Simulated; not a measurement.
## ZnGaAsSe (zincblende [110] superlattice) (Pmn2_1): the gap up the ladder of methods

Which level of theory is worth its cost for the gap of ZnGaAsSe (zincblende [110] superlattice) (Pmn2_1)?

Method: density functionals, hybrids and G0W0, plane waves, PAW.

Report form: the programs' logs are mostly left out.

The structure was built from a prototype and need not be the compound's stable phase.

## Step 1: Set-up

The structure is orthorhombic, space group Pmn2_1 (No. 31). The conventional cell has a = 3.947 Å, b = 7.913 Å, c = 5.587 Å, α = 90.00°, β = 90.00°, γ = 90.00°. Zn has 1 As at 2.39 Å and 3 Se at 2.43 Å nearest. Nearest to Se lie 3 Zn at 2.43 Å and 1 Ga at 2.46 Å. Ga has 3 As at 2.41 Å and 1 Se at 2.46 Å nearest. Nearest to As lie 1 Zn at 2.39 Å and 3 Ga at 2.41 Å. It derives from ZnSe. Farther neighbours and most contacts between anions are not listed.

The structure was relaxed with LDA. The runs that relaxed it are not among those shown.

## Step 2: LDA on the 6×4×4 mesh

The cheap functional maps the bands first; the places of the edges decide which points the dearer methods must see.

This step: DFT, LDA, plane waves, PAW; PAW set soft_1.

input.yaml

```yaml
crystal:
  lattice:
    - [3.9474902952, 0.0, 0.0]
    - [0.0, 5.5868517694, -4.51859e-05]
    - [0.0, -6.39026e-05, 7.9126619989]
  atoms:
    - { symbol: Zn, position: [0.0, 0.0023672266, 0.1195904143] }
    - { symbol: Se, position: [0.5, 0.2571568291, 0.1268947761] }
    - { symbol: Zn, position: [0.5, 0.502451276, 0.3810019421] }
    - { symbol: Se, position: [0.0, 0.7571750572, 0.3737341207] }
    - { symbol: Ga, position: [0.0, -0.0029357275, 0.6338802184] }
    - { symbol: As, position: [0.5, 0.243410186, 0.6207921976] }
    - { symbol: Ga, position: [0.5, 0.497005228, 0.8667685956] }
    - { symbol: As, position: [0.0, 0.7433699246, 0.87979328] }
kpoints:
  mp_grid: { grid: [6, 4, 4] }
  band_path:
    path:
      - [0.0, 0.0, 0.0]
      - [-0.5, 0.0, 0.0]
      - [-0.5, 0.0, 0.5]
      - [0.0, 0.0, 0.5]
      - [0.0, 0.0, 0.0]
      - [0.0, -0.5, 0.5]
      - [-0.5, -0.5, 0.5]
      - [-0.5, 0.0, 0.0]
      - [-0.5, -0.5, 0.0]
      - [0.0, -0.5, 0.0]
      - [0.0, 0.0, 0.0]
    npoints: 10
hamiltonian:
  xc: lda
  pseudopotentials: { kind: paw, paw: { folder: soft_1 }, xc_functional: pbe }
scf:
  occupations: { method: fermi_dirac, width: 0.02 }
  n_extra_bands: 6
output:
  eigenvalues: true
  write_density: true
  write_potential: true
  elf: true
  volumetric_format: npy
```

Started as:

```console
$ dft run input.yaml --threads 4 --pin off --max-ram 17510MiB --backend cpu --events-out ev --progress --plain --runs-dir out
```

Run time: 36 s. Hardware: 4 threads of Arm Neoverse V1, shared host; peak memory 1.1 GiB; 2.4 min of CPU time.

Numbers from this step:

```
filled bands         : 56
gap                  : 0.7914 eV
valence top at       : Γ
conduction bottom at : Γ
least direct gap     : 0.7914 eV
```

The gap is direct, at Γ.

## Step 3: LDA+SOC on the 6×4×4 mesh

Spin-orbit coupling can split or shift the edges; a non-collinear run measures by how much.

This step: DFT, LDA with spin-orbit coupling, plane waves, PAW; PAW set soft_1.

input.yaml, as its differences from that of step 2:

```diff
@@ -22,21 +22,17 @@
       - [0.0, 0.0, 0.5]
-      - [0.0, 0.0, 0.0]
       - [0.0, -0.5, 0.5]
       - [-0.5, -0.5, 0.5]
-      - [-0.5, 0.0, 0.0]
       - [-0.5, -0.5, 0.0]
       - [0.0, -0.5, 0.0]
-      - [0.0, 0.0, 0.0]
-    npoints: 10
+    npoints: 1
 hamiltonian:
   xc: lda
-  pseudopotentials: { kind: paw, paw: { folder: soft_1 }, xc_functional: pbe }
+  pseudopotentials: { kind: paw_fr, paw: { folder: soft_1 }, xc_functional: pbe }
 scf:
   occupations: { method: fermi_dirac, width: 0.02 }
-  n_extra_bands: 6
+  n_extra_bands: 12
+magnetization:
+  noncollinear: true
+  spin_orbit: true
 output:
   eigenvalues: true
-  write_density: true
-  write_potential: true
-  elf: true
-  volumetric_format: npy
```

Elapsed: 2.4 min, on 4 threads; peak memory 2.8 GiB; 9.5 min of CPU time.

This step gave:

```
gap                  : 0.7118 eV
valence top at       : Γ
conduction bottom at : Γ
least direct gap     : 0.7118 eV
```

The gap stands −0.08 eV against LDA.

## Step 4: HSE06 on the 4×4×2 mesh

HSE06 mixes in a quarter of exact exchange at short range. Exchange couples all pairs of k points, which makes a full band path dear, so levels are read on the mesh and at chosen points.

This step: DFT, HSE06, plane waves, PAW; PAW set soft_1.

input.yaml, as its differences from that of step 3:

```diff
@@ -15,3 +15,3 @@
 kpoints:
-  mp_grid: { grid: [6, 4, 4] }
+  mp_grid: { grid: [4, 4, 2] }
   band_path:
@@ -28,11 +28,12 @@
 hamiltonian:
-  xc: lda
-  pseudopotentials: { kind: paw_fr, paw: { folder: soft_1 }, xc_functional: pbe }
+  xc: hse06
+  pseudopotentials: { kind: paw, paw: { folder: soft_1 } }
 scf:
-  occupations: { method: fermi_dirac, width: 0.02 }
-  n_extra_bands: 12
-magnetization:
-  noncollinear: true
-  spin_orbit: true
+  occupations: { method: fixed }
+  n_extra_bands: 6
 output:
   eigenvalues: true
+  write_density: true
+  write_potential: true
+  elf: true
+  volumetric_format: npy
```

Wall time 2.9 min (4 threads); peak memory 4.3 GiB; 11 min of CPU time.

Numbers from this step:

```
gap                  : 2.027 eV
valence top at       : Γ
conduction bottom at : Γ
least direct gap     : 2.027 eV
```

The gap stands +1.24 eV against LDA.

## Step 5: G0W0@LDA, 4×4×2 mesh, 338 empty bands, screening to 90 eV, PAW set soft_1 files

Now the one-shot GW correction: screening in the RPA, then the self-energy of the levels asked for. This step takes PAW set soft_1 files.

This step: G0W0 on LDA, plane waves, PAW; PAW set soft_1.

input.yaml

```yaml
crystal:
  lattice:
    - [3.9474902952, 0.0, 0.0]
    - [0.0, 5.5868517694, -4.51859e-05]
    - [0.0, -6.39026e-05, 7.9126619989]
  atoms:
    - { symbol: Zn, position: [0.0, 0.0023672266, 0.1195904143] }
    - { symbol: Se, position: [0.5, 0.2571568291, 0.1268947761] }
    - { symbol: Zn, position: [0.5, 0.502451276, 0.3810019421] }
    - { symbol: Se, position: [0.0, 0.7571750572, 0.3737341207] }
    - { symbol: Ga, position: [0.0, -0.0029357275, 0.6338802184] }
    - { symbol: As, position: [0.5, 0.243410186, 0.6207921976] }
    - { symbol: Ga, position: [0.5, 0.497005228, 0.8667685956] }
    - { symbol: As, position: [0.0, 0.7433699246, 0.87979328] }
kpoints:
  mp_grid: { grid: [4, 4, 2] }
hamiltonian:
  xc: lda
  pseudopotentials: { kind: paw, paw: { folder: soft_1 }, xc_functional: pbe }
scf:
  occupations: { method: fixed }
gw:
  n_empty_bands: 338
  ecut_chi: 90.0
  qp_bands: [v2, c2]
  qp_kpoints: band_edges
  screening: { model: contour_deformation }
```

Wall time 8.3 min (4 threads); peak memory 2.7 GiB; 31 min of CPU time.

Numbers from this step:

- bands summed: 394
- RPA ε∞ on this mesh (eigenvalues): 19.13, 22.09, 26.94
- plane waves in the screening matrix: 335
- G0W0 gap on the mesh: 1.762 eV
- k of the valence top: 0, 0, 0
- k of the conduction bottom: 0, 0, 0
- starting gap on the mesh: 0.7811 eV
- least direct G0W0 gap on the computed points: 1.762 eV

The gap on the mesh goes from 0.78 eV to 1.76 eV, a correction of +0.98 eV. The program marks an edge row as in doubt. Between the two edge states, bare exchange in place of the xc potential would open the gap by 6.37 eV, and correlation takes back 5.38 eV.

## Step 6: All levels together

Times are wall times on 4 threads of Arm Neoverse V1, shared host, good to a factor of about two. G0W0 rows are gaps on the mesh, lowered by the amount that the mesh misses the start's edges, a rough step that assumes the same correction there, and left as they are where G0W0 moved an edge. Each GW time includes its own self-consistent start, and the row with a band path holds that path's cost.

| level | mesh | empty bands, cutoff | gap (eV) | least direct gap (eV) | time |
| --- | --- | --- | --- | --- | --- |
| LDA | 6×4×4 | - | 0.79 | 0.79 | 36 s |
| LDA+SOC | 6×4×4 | - | 0.71 | 0.71 | 2.4 min |
| HSE06 | 4×4×2 | - | 2.03 | 2.03 | 2.9 min |
| G0W0@LDA | 4×4×2 | 338, 90 eV | 1.76 | - | 8.3 min |

## Step 7: Outcome

| Property | Result |
| --- | --- |
| LDA | 0.79 eV |
| LDA+SOC | 0.71 eV |
| HSE06 | 2.03 eV |
| G0W0@LDA | 1.76 eV (394 bands) |
| how G0W0 is read | gap on the mesh, lowered by the amount that the mesh misses the start's edges, a rough step that assumes the same correction there |
| known limits | not at the basis limit; no spin-orbit coupling; coarse k mesh |

What this shows: No functional comes within 0.25 eV of G0W0@LDA. Of the functionals, HSE06 lies nearest G0W0@LDA (+0.26 eV), at 0.35 times its time. Spin-orbit coupling changes the LDA gap by −0.08 eV; only rows marked SOC hold it. Bands and cutoff are finite, so the gap is not at the basis limit. The miss can reach some tenths of an eV and take either sign; the mesh is an error of its own. The 4×4×2 mesh is coarse for this cell (its supercell is 16 Å along the shortest edge). The RPA ε∞ on it, from the LDA start, is 19.13, 22.09 and 26.94; such meshes misread the long-range screening, most where the gap is narrow. The program marks a band-edge row as in doubt, so the gap is less sure than its digits.

[Paths, hosts, dates, memory and timing lines, banners, echoed tables and standing remarks are left out of the program output.]

[Logs are printed without paths, hosts, clocks, repeated set-up lines and the standing remarks that a program may print on its own settings, such as how far it seeks lower states.]

[Runs of the session that timed out or met a known fault of the program may be left out.]

[Cells called generated may have been cut or substituted from an entry of the Crystallography Open Database or the Materials Project.]

[Hosts, paths, dates, database ids (printed as entryN), source tags and the programs' standing remarks are cut or masked in the printed files.]
